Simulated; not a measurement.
## Which site? a vacancy of Ga in generalised stacking fault on (111) (glide set) of a GaP-AlP solid solution (72 atoms)

Aim: make a vacancy of Ga at several sites of generalised stacking fault on (111) (glide set) of a GaP-AlP solid solution (72 atoms), relax each, and compare their energies.

Calculated with an electronic-structure code; Kohn-Sham DFT, PBE, PAW (set soft_1), plane waves.

## (1) The structure

The cell holds 72 atoms: 18 Al, 36 P and 18 Ga. Its edges and angles: a = 6.683 Å, b = 11.576 Å, c = 19.305 Å, α = 90.0°, β = 81.7°, γ = 90.0°. It derives from GaP and AlP. Zinc-blende GaP lattice (a = 5.4569 Å, the value set for the mixture), cell with z along [111], 1 x 3 x 2 periods; the third cell vector is tilted by 0.417 of 1/2[11-2] and lengthened by 0.2 Å, so the cell holds one fault (glide set); displaced by a Gaussian of 0.01 Å; 18 of 36 Ga sites given to Al at random (lattice constant by Vegard's rule between GaP and AlP).

## (2) Single point at the start

A single point comes first, to see the forces before anything moves.

The input, input.yaml:

```yaml
crystal:
  lattice:
    - [6.68331, 0.0, 0.0]
    - [0.0, 11.57583, 0.0]
    - [2.78473, 0.0, 19.10326]
  atoms:
    - { symbol: Al, position: [0.49153, 0.16469, 0.0197] }
    - { symbol: P, position: [0.44334, 0.16679, 0.14378] }
    - { symbol: Ga, position: [0.7546, 0.16707, 0.18567] }
    - { symbol: P, position: [0.70708, 0.16841, 0.30947] }
    - { symbol: Ga, position: [0.99255, 0.00086, 0.0202] }
    - { symbol: P, position: [0.93557, 0.99994, 0.14529] }
    - { symbol: Al, position: [0.25699, 0.00026, 0.18533] }
    - { symbol: P, position: [0.20374, 0.99992, 0.30897] }
    - { symbol: Ga, position: [0.51885, 0.00057, 0.35109] }
    - { symbol: P, position: [0.46875, 0.99819, 0.47508] }
    - { symbol: Al, position: [0.49086, 0.50025, 0.01993] }
    - { symbol: P, position: [0.43977, 0.50019, 0.14412] }
    - { symbol: Ga, position: [0.75422, 0.49929, 0.18554] }
    - { symbol: P, position: [0.70489, 0.49907, 0.30821] }
    - { symbol: Al, position: [0.99252, 0.33292, 0.0212] }
    - { symbol: P, position: [0.93855, 0.3325, 0.14419] }
    - { symbol: Ga, position: [0.25581, 0.33346, 0.18511] }
    - { symbol: P, position: [0.20494, 0.33304, 0.30974] }
    - { symbol: Al, position: [0.5207, 0.33354, 0.34983] }
    - { symbol: P, position: [0.47225, 0.33383, 0.47335] }
    - { symbol: Ga, position: [0.02172, 0.16518, 0.34972] }
    - { symbol: P, position: [0.96954, 0.16589, 0.47316] }
    - { symbol: Ga, position: [0.28312, 0.16698, 0.51505] }
    - { symbol: P, position: [0.23278, 0.16713, 0.63881] }
    - { symbol: Al, position: [0.55168, 0.16577, 0.67972] }
    - { symbol: P, position: [0.49639, 0.16812, 0.80432] }
    - { symbol: Ga, position: [0.78523, 0.99898, 0.51551] }
    - { symbol: P, position: [0.73274, 0.00038, 0.63795] }
    - { symbol: Al, position: [0.05043, 0.99979, 0.68001] }
    - { symbol: P, position: [0.99861, 0.99964, 0.80309] }
    - { symbol: Ga, position: [0.31564, 0.00029, 0.84556] }
    - { symbol: P, position: [0.26333, 0.99913, 0.9693] }
    - { symbol: Ga, position: [0.49117, 0.83227, 0.02075] }
    - { symbol: P, position: [0.43967, 0.83227, 0.14452] }
    - { symbol: Al, position: [0.75725, 0.834, 0.18553] }
    - { symbol: P, position: [0.70354, 0.83366, 0.3098] }
    - { symbol: Ga, position: [0.99126, 0.66708, 0.0211] }
    - { symbol: P, position: [0.94028, 0.66769, 0.14438] }
    - { symbol: Al, position: [0.25372, 0.66656, 0.18487] }
    - { symbol: P, position: [0.20519, 0.66552, 0.30996] }
    - { symbol: Al, position: [0.52477, 0.66677, 0.35088] }
    - { symbol: P, position: [0.46939, 0.66695, 0.47434] }
    - { symbol: Ga, position: [0.02262, 0.4993, 0.34953] }
    - { symbol: P, position: [0.96909, 0.49988, 0.47545] }
    - { symbol: Al, position: [0.28387, 0.49997, 0.51595] }
    - { symbol: P, position: [0.23371, 0.50024, 0.63909] }
    - { symbol: Al, position: [0.54917, 0.49908, 0.68094] }
    - { symbol: P, position: [0.49751, 0.50033, 0.80384] }
    - { symbol: Al, position: [0.78534, 0.33394, 0.51502] }
    - { symbol: P, position: [0.7343, 0.3328, 0.63998] }
    - { symbol: Al, position: [0.05043, 0.33503, 0.67968] }
    - { symbol: P, position: [0.99929, 0.33295, 0.80581] }
    - { symbol: Ga, position: [0.31331, 0.3315, 0.84581] }
    - { symbol: P, position: [0.26596, 0.33201, 0.96894] }
    - { symbol: Al, position: [0.81295, 0.16751, 0.84539] }
    - { symbol: P, position: [0.7623, 0.16751, 0.96848] }
    - { symbol: Al, position: [0.01746, 0.83139, 0.35079] }
    - { symbol: P, position: [0.969, 0.83433, 0.47359] }
    - { symbol: Al, position: [0.28304, 0.83207, 0.51549] }
    - { symbol: P, position: [0.23204, 0.83381, 0.63928] }
    - { symbol: Ga, position: [0.54778, 0.83262, 0.68084] }
    - { symbol: P, position: [0.49643, 0.83534, 0.80375] }
    - { symbol: Ga, position: [0.78231, 0.66741, 0.51579] }
    - { symbol: P, position: [0.73448, 0.66631, 0.6391] }
    - { symbol: Ga, position: [0.05201, 0.66597, 0.67865] }
    - { symbol: P, position: [0.99642, 0.66618, 0.8038] }
    - { symbol: Ga, position: [0.31536, 0.66634, 0.84504] }
    - { symbol: P, position: [0.26407, 0.66693, 0.96825] }
    - { symbol: Ga, position: [0.81547, 0.50025, 0.84606] }
    - { symbol: P, position: [0.7613, 0.49922, 0.97104] }
    - { symbol: Al, position: [0.81777, 0.83486, 0.84413] }
    - { symbol: P, position: [0.7623, 0.83301, 0.96964] }
kpoints:
  mp_grid: { grid: [2, 1, 1] }
hamiltonian:
  xc: pbe
  pseudopotentials: { kind: paw, paw: { folder: soft_1 } }
scf:
  occupations: { method: gaussian, width: 0.05 }
output:
  forces: true
```

Started as:

```sh
> dft run input.yaml --threads 4 --pin off --max-ram 15872MiB --backend cpu --events-out ev --progress --plain --runs-dir out
```

Numbers of over 12 decimals in the logs are rounded to 6 here.

Log:

```text
[...]
Pseudopotentials: kind: paw
Pseudopotential: Al, paw, valence charge 3, recommended cutoff 420 eV (normal), soft_1/Al.paw
Pseudopotential: P, paw, valence charge 5, recommended cutoff 420 eV (normal), soft_1/P.paw
Pseudopotential: Ga, paw, valence charge 13, recommended cutoff 420 eV (normal), soft_1/Ga.paw
[... 5 lines on functional and potentials left out ...]
Crystal: 72 atoms, lattice volume = 1477.921 Å³
Basis set: ecut = 420 eV, 28913 PW (Γ), exchange–correlation on 90×160×270 points (8 copies of the dense FFT grid, shifted against one another)
Bands: 306, of which v1, the nominal top of the filled ones, is band 234 counted from 1 (233 counted from 0)
Symmetry: 1 space group operations
Space group: P1 (ITA 1), of the structure as read, at distance tolerance 1.1e-4 Å
k-points: 2
[... 7 lines on functional and potentials left out ...]
Initial density: superposition of atomic densities (chi_scale 0.1, normalization cell, long waves kept (reshape's long-wave potential 0.05 eV rms))
Initial wavefunctions: pseudopotential atomic-orbital guess
[...]
SCF iter   1: F=—  HF=-105008.051092 eV  |F-HF|=—  |Δ(HF+E_count)|=         —  Δρ=4.87e-2  dr2=3.71e1  ethr=3.10e-3  ⟨swp⟩=8.0  Hψ=3067  notcnv=0  defer=26
preconditioner: auto → Resta (q_TF=auto, 2.252 Å⁻¹)  ε∞=3.9  [insulator: Δε(μ)=1.620 eV  Ē_g=12.171 eV  σ=0.050 eV  W_gap=1.00  n_scr=286 (ndim 8)  ℏωp=20.9 eV  f_vac=0.000  D(μ)=0.00/eV (n_scr^D=0)  ε∞_Penn≈3.9]
SCF iter   2: F=—  HF=-105000.040857 eV  |F-HF|=—  |Δ(HF+E_count)|=    8.01e0  Δρ=2.61e-2  dr2=9.05e0  ethr=3.10e-3  ⟨swp⟩=2.5  Hψ=956  notcnv=0  defer=131
SCF iter   3: F=—  HF=-104998.409542 eV  |F-HF|=—  |Δ(HF+E_count)|=    1.63e0  Δρ=4.88e-3  dr2=4.32e-1  ethr=1.93e-3  ⟨swp⟩=3.5  Hψ=964  notcnv=0  defer=131
SCF iter   4: F=—  HF=-104998.404172 eV  |F-HF|=—  |Δ(HF+E_count)|=   5.37e-3  Δρ=2.48e-3  dr2=1.09e-1  ethr=9.24e-5  ⟨swp⟩=4.0  Hψ=978  notcnv=0  defer=131
SCF iter   5: F=—  HF=-104998.373207 eV  |F-HF|=—  |Δ(HF+E_count)|=   3.10e-2  Δρ=8.65e-4  dr2=1.14e-2  ethr=2.32e-5  ⟨swp⟩=2.0  Hψ=1035  notcnv=0  defer=61
automatic band count: iteration 5 solves 271 bands in place of 306: the levels show a gap, and the empty bands left out lie too high to hold charge; the band table lists the bands solved (type scf.n_extra_bands for more)
SCF iter   6: F=—  HF=-104998.389552 eV  |F-HF|=—  |Δ(HF+E_count)|=   1.63e-2  Δρ=2.11e-4  dr2=2.12e-3  ethr=2.43e-6  ⟨swp⟩=2.0  Hψ=1019  notcnv=0  defer=61
SCF iter   7: F=—  HF=-104998.390383 eV  |F-HF|=—  |Δ(HF+E_count)|=   8.31e-4  Δρ=7.33e-5  dr2=2.44e-4  ethr=4.53e-7  ⟨swp⟩=2.0  Hψ=949  notcnv=0  defer=61
SCF iter   8: F=—  HF=-104998.390462 eV  |F-HF|=—  |Δ(HF+E_count)|=   7.90e-5  Δρ=2.82e-5  dr2=1.45e-5  ethr=5.21e-8  ⟨swp⟩=2.0  Hψ=949  notcnv=0  defer=61
SCF iter   9: F=—  HF=-104998.390567 eV  |F-HF|=—  |Δ(HF+E_count)|=   1.05e-4  Δρ=1.36e-5  dr2=3.38e-6  ethr=3.10e-9  ⟨swp⟩=2.5  Hψ=950  notcnv=0  defer=61
SCF iter  10: F=—  HF=-104998.390569 eV  |F-HF|=—  |Δ(HF+E_count)|=   1.77e-6  Δρ=5.22e-6  dr2=5.95e-7  ethr=7.21e-10  ⟨swp⟩=2.0  Hψ=949  notcnv=0  defer=61
SCF iter  11: F=-104998.390569 eV  HF=-104998.390569 eV  |F-HF|=8.29e-8  |Δ(HF+E_count)|=   2.15e-8  Δρ=1.58e-6  dr2=5.42e-8  ethr=2.14e-11  ⟨swp⟩=4.0  Hψ=2192  notcnv=0
SCF 1 converged in 11 iterations: F = -104998.390569 eV  dr2 = 5.42e-8
[...]
SCF converged after 11 iterations
Free energy (F): -104998.390569 eV
Harris-Foulkes:  -104998.390569 eV  (|F-HF|=8.29e-8)
Internal energy: -104998.390569 eV  (E = F + TS)
E sigma→0 (E₀):  -104998.390569 eV
Fermi energy:    7.255997 eV
--- Per-component energies (eV) ---
[...]
Σ components = -104998.390569   (vs F -104998.390569, Δ=0.00e0)
--- Forces (eV/Å), atoms counted from 1 ---
  atom   1  Al    -7.53527831    -0.05591257     2.56160235
  atom   2  P     -0.43149877    -0.03157385    -0.12199353
  atom   3  Ga     0.06929038    -0.04297966     0.16606632
  atom   4  P     -0.25910286    -0.26216450    -0.08120819
[...]
atom  72  P      7.44226417     0.06279513    -2.82513261
  max |Σ_I F_I| component: 7.18e-5 eV/Å
```

The job ended after 20 s (4 threads of Arm Neoverse V2, shared host; peak memory 4.3 GiB; 77 s of CPU time).

In the SCF lines HF is the Harris–Foulkes energy and dr2 the Hartree energy of the density residual, in eV; the loop may stop once dr2 is under the threshold and the program's other checks hold. Hψ counts applications of the Hamiltonian.

The r.m.s. force at the start is 1.8 eV/Å.

## (3) Relaxation

The atoms are relaxed in the fixed cell, aiming at the force tolerance of the input.

The input, input.yaml:

```yaml
crystal:
  lattice:
    - [6.68331, 0.0, 0.0]
    - [0.0, 11.57583, 0.0]
    - [2.78473, 0.0, 19.10326]
  atoms:
    [... the 72 atom lines of step 2 ...]
kpoints:
  mp_grid: { grid: [2, 1, 1] }
hamiltonian:
  xc: pbe
  pseudopotentials: { kind: paw, paw: { folder: soft_1 } }
scf:
  occupations: { method: gaussian, width: 0.05 }
output:
  forces: true
relax:
  f_tol: 0.05
  max_steps: 120
```

Log:

```text
[...]
Crystal: 72 atoms, lattice volume = 1477.921 Å³
Basis set: ecut = 420 eV, 28913 PW (Γ), exchange–correlation on 90×160×270 points (8 copies of the dense FFT grid, shifted against one another)
Bands: 306, of which v1, the nominal top of the filled ones, is band 234 counted from 1 (233 counted from 0)
Symmetry: 1 space group operations
[...]
k-points: 2
[...]
SCF iter   1: F=—  HF=-105008.051092 eV  |F-HF|=—  |Δ(HF+E_count)|=         —  Δρ=4.87e-2  dr2=3.71e1  ethr=3.10e-3  ⟨swp⟩=8.0  Hψ=3067  notcnv=0  defer=26
[...]
SCF iter   8: F=-104998.390560 eV  HF=-104998.390544 eV  |F-HF|=1.59e-5  |Δ(HF+E_count)|=   6.61e-5  Δρ=2.83e-5  dr2=1.44e-5  ethr=1.34e-8  ⟨swp⟩=3.0  Hψ=2153  notcnv=0
SCF 1 converged in 8 iterations: F = -104998.390560 eV  dr2 = 1.44e-5
[...]
relax step   1: F+E_penalty+E_count = -104998.39055958 eV  Δ(F+E_penalty+E_count) = +0.000e0 eV  max|allowed force component| = 8.345e0 eV/Å  Δτ_max = 0.0000 Å  (8 SCF iters, dr2 threshold 6.25e-5 eV, accepted)
[...]
relax step   2: F+E_penalty+E_count = -105007.32309802 eV  Δ(F+E_penalty+E_count) = -8.933e0 eV  max|allowed force component| = 2.223e0 eV/Å  Δτ_max = 0.1945 Å  (7 SCF iters, dr2 threshold 1.00e-4 eV, accepted)
[...]
relax step   3: F+E_penalty+E_count = -105008.81061496 eV  Δ(F+E_penalty+E_count) = -1.488e0 eV  max|allowed force component| = 2.200e-1 eV/Å  Δτ_max = 0.1643 Å  (6 SCF iters, dr2 threshold 1.00e-4 eV, accepted)
relax step   4: F+E_penalty+E_count = -105008.82460653 eV  Δ(F+E_penalty+E_count) = -1.399e-2 eV  max|allowed force component| = 2.533e-2 eV/Å  Δτ_max = 0.0306 Å  (6 SCF iters, dr2 threshold 3.02e-6 eV, accepted)
[...]
relax step   5: F+E_penalty+E_count = -105008.82460713 eV  Δ(F+E_penalty+E_count) = -6.038e-7 eV  max|allowed force component| = 2.536e-2 eV/Å  Δτ_max = 0.0000 Å  (3 SCF iters, accepted)
SCF converged after 3 iterations
Free energy (F): -105008.824607 eV
[...]
Internal energy: -105008.824607 eV  (E = F + TS)
E sigma→0 (E₀):  -105008.824607 eV
Fermi energy:    6.853641 eV
[...]
--- Forces (eV/Å), atoms counted from 1 ---
  atom   1  Al     0.00797324     0.00058682    -0.01906269
  atom   2  P     -0.00790648     0.00266391     0.01883244
  atom   3  Ga     0.00141412    -0.00313157     0.00541681
  atom   4  P      0.00584962     0.00381617    -0.00912391
  atom   5  Ga    -0.00756252     0.00556396    -0.01376334
  atom   6  P      0.00420452     0.00395128     0.02536407
  atom   7  Al    -0.00572179    -0.00793332     0.00358488
  atom   8  P      0.00374954     0.00174902    -0.01443654
  atom   9  Ga     0.00222295    -0.00095738     0.00453135
  atom  10  P     -0.00124316     0.00759907    -0.01129293
  atom  11  Al     0.00548915     0.00010669    -0.02029617
  atom  12  P     -0.00689736    -0.00058722     0.01802178
  atom  13  Ga    -0.00053725     0.00721252     0.00740556
  atom  14  P      0.00325274    -0.00447845    -0.01732950
[...]
atom  71  Al    -0.00336584     0.00316908    -0.00471250
  atom  72  P     -0.02239274     0.00301783     0.01220294
  max |Σ_I F_I| component: 5.80e-5 eV/Å
--- Relaxed structure (5 steps of the walk, 5 accepted, 0 SCFs on fresh bases) ---
  F+E_penalty+E_count = -105008.82460713 eV   max|allowed force component| = 2.536e-2 eV/Å
  atoms:
    - { symbol: Al, position: [0.454352, 0.166508, 0.015598] }
    - { symbol: P, position: [0.412483, 0.166809, 0.140301] }
    - { symbol: Ga, position: [0.728679, 0.166855, 0.183115] }
    - { symbol: P, position: [0.689266, 0.166622, 0.307519] }
[...]
- { symbol: P, position: [0.803783, 0.833121, 0.973520] }
```

Elapsed: 67 s, on 4 threads; peak memory 4.4 GiB; 4.4 min of CPU time.

The relaxation converged after 5 steps, 10.4 eV below its start, with a largest force component of 0.025 eV/Å.

## (4) Single point at the relaxed geometry

One more single point at the end of the walk gives the fuller output and checks the residual forces.

The input, input.yaml:

```yaml
crystal:
  lattice:
    - [6.68331, 0.0, 0.0]
    - [0.0, 11.57583, 0.0]
    - [2.78473, 0.0, 19.10326]
  atoms:
    - { symbol: Al, position: [0.45435, 0.16651, 0.0156] }
    - { symbol: P, position: [0.41248, 0.16681, 0.1403] }
    - { symbol: Ga, position: [0.72868, 0.16685, 0.18312] }
    - { symbol: P, position: [0.68927, 0.16662, 0.30752] }
    - { symbol: Ga, position: [0.95431, 0.99964, 0.01635] }
    - { symbol: P, position: [0.9121, 2.0e-05, 0.14096] }
    [... 60 atom lines left out ...]
    - { symbol: Ga, position: [0.34138, 0.66677, 0.84891] }
    - { symbol: P, position: [0.30352, 0.6666, 0.97368] }
    - { symbol: Ga, position: [0.84083, 0.5001, 0.84932] }
    - { symbol: P, position: [0.80328, 0.5, 0.97397] }
    - { symbol: Al, position: [0.84223, 0.83327, 0.849] }
    - { symbol: P, position: [0.80378, 0.83312, 0.97352] }
kpoints:
  mp_grid: { grid: [2, 1, 1] }
hamiltonian:
  xc: pbe
  pseudopotentials: { kind: paw, paw: { folder: soft_1 } }
scf:
  occupations: { method: gaussian, width: 0.05 }
output:
  forces: true
  stress: true
  populations: true
  dos:
    method: { smearing: { sigma: 0.1 } }
    de: 0.1
    projected: { site_lists: { Al: [Al], Ga: [Ga], P: [P] } }
  eigenvalues: true
  write_density: true
  write_potential: true
  volumetric_format: npy
```

Log:

```text
[...]
Crystal: 72 atoms, lattice volume = 1477.921 Å³
Basis set: ecut = 420 eV, 28913 PW (Γ), exchange–correlation on 90×160×270 points (8 copies of the dense FFT grid, shifted against one another)
Bands: 306, of which v1, the nominal top of the filled ones, is band 234 counted from 1 (233 counted from 0)
Symmetry: 1 space group operations
[...]
k-points: 2
[...]
SCF iter   1: F=—  HF=-105016.916129 eV  |F-HF|=—  |Δ(HF+E_count)|=         —  Δρ=4.77e-2  dr2=3.30e1  ethr=3.10e-3  ⟨swp⟩=8.5  Hψ=3030  notcnv=0  defer=20
[...]
SCF iter  10: F=-105008.824605 eV  HF=-105008.824605 eV  |F-HF|=6.22e-8  |Δ(HF+E_count)|=   2.24e-7  Δρ=1.96e-6  dr2=9.83e-8  ethr=2.14e-11  ⟨swp⟩=20.0  Hψ=6179  notcnv=0
SCF 1 converged in 10 iterations: F = -105008.824605 eV  dr2 = 9.83e-8
[...]
SCF converged after 10 iterations
Free energy (F): -105008.824605 eV
[...]
Internal energy: -105008.824605 eV  (E = F + TS)
E sigma→0 (E₀):  -105008.824605 eV
Fermi energy:    6.853630 eV
[...]
--- Forces (eV/Å), atoms counted from 1 ---
  atom   1  Al     0.00803223     0.00020058    -0.01961086
  atom   2  P     -0.00729647     0.00265551     0.01928746
  atom   3  Ga     0.00127817    -0.00270820     0.00472770
  atom   4  P      0.00526439     0.00383022    -0.00846998
  atom   5  Ga    -0.00746156     0.00498170    -0.01287380
  atom   6  P      0.00435627     0.00460021     0.02460046
  atom   7  Al    -0.00570744    -0.00838553     0.00350243
  atom   8  P      0.00365257     0.00184097    -0.01456576
  atom   9  Ga     0.00259550    -0.00060710     0.00379758
  atom  10  P     -0.00169163     0.00747264    -0.01068497
  atom  11  Al     0.00620001     0.00006958    -0.02040920
  atom  12  P     -0.00680237    -0.00135607     0.01837921
  atom  13  Ga    -0.00092479     0.00738486     0.00828980
  atom  14  P      0.00282608    -0.00532059    -0.01781139
[...]
atom  71  Al    -0.00356091     0.00227143    -0.00405207
  atom  72  P     -0.02211175     0.00331306     0.01156706
  max |Σ_I F_I| component: 1.22e-4 eV/Å
--- Stress (GPa, compression-positive) ---
        0.872913      -0.001667      -1.112878
       -0.001667       3.438436      -0.001285
       -1.112853      -0.001285       0.364945
  P = ⅓ Tr σ = 1.5588 GPa (15.588 kbar)
--- Band table (eV) ---
[...]
--- Löwdin populations: 72 sites ---
  site symbol       q [e]
     0     Al      2.5674
     1      P      5.2348
     2     Ga     12.8640
[...]
71      P      5.1617
  spilling = 0.003995 (of n_electrons = 468.000000)
```

Elapsed: 37 s, on 4 threads; peak memory 4.3 GiB; 2.4 min of CPU time.

Read from the output:

```
free energy                                      : -105008.8246 eV
free energy per atom                             : -1458.4559 eV/atom
SCF cycles                                       : 10
pressure                                         : 1.559 GPa
r.m.s. force component                           : 0.00854 eV/Å
longest force                                    : 0.02614 eV/Å
Fermi energy                                     : 6.854 eV
gap (highest filled to lowest empty level) : 1.655 eV
spilling of the projection                       : 0.003995
```

(Part 1 of 2 ends here.)

[Logs are printed without paths, hosts, clocks, repeated set-up lines and the standing remarks that a program may print on its own settings, such as how far it seeks lower states.]

[Hosts, paths, dates, database ids (printed as entryN), source tags and the programs' standing remarks are cut or masked in the printed files.]
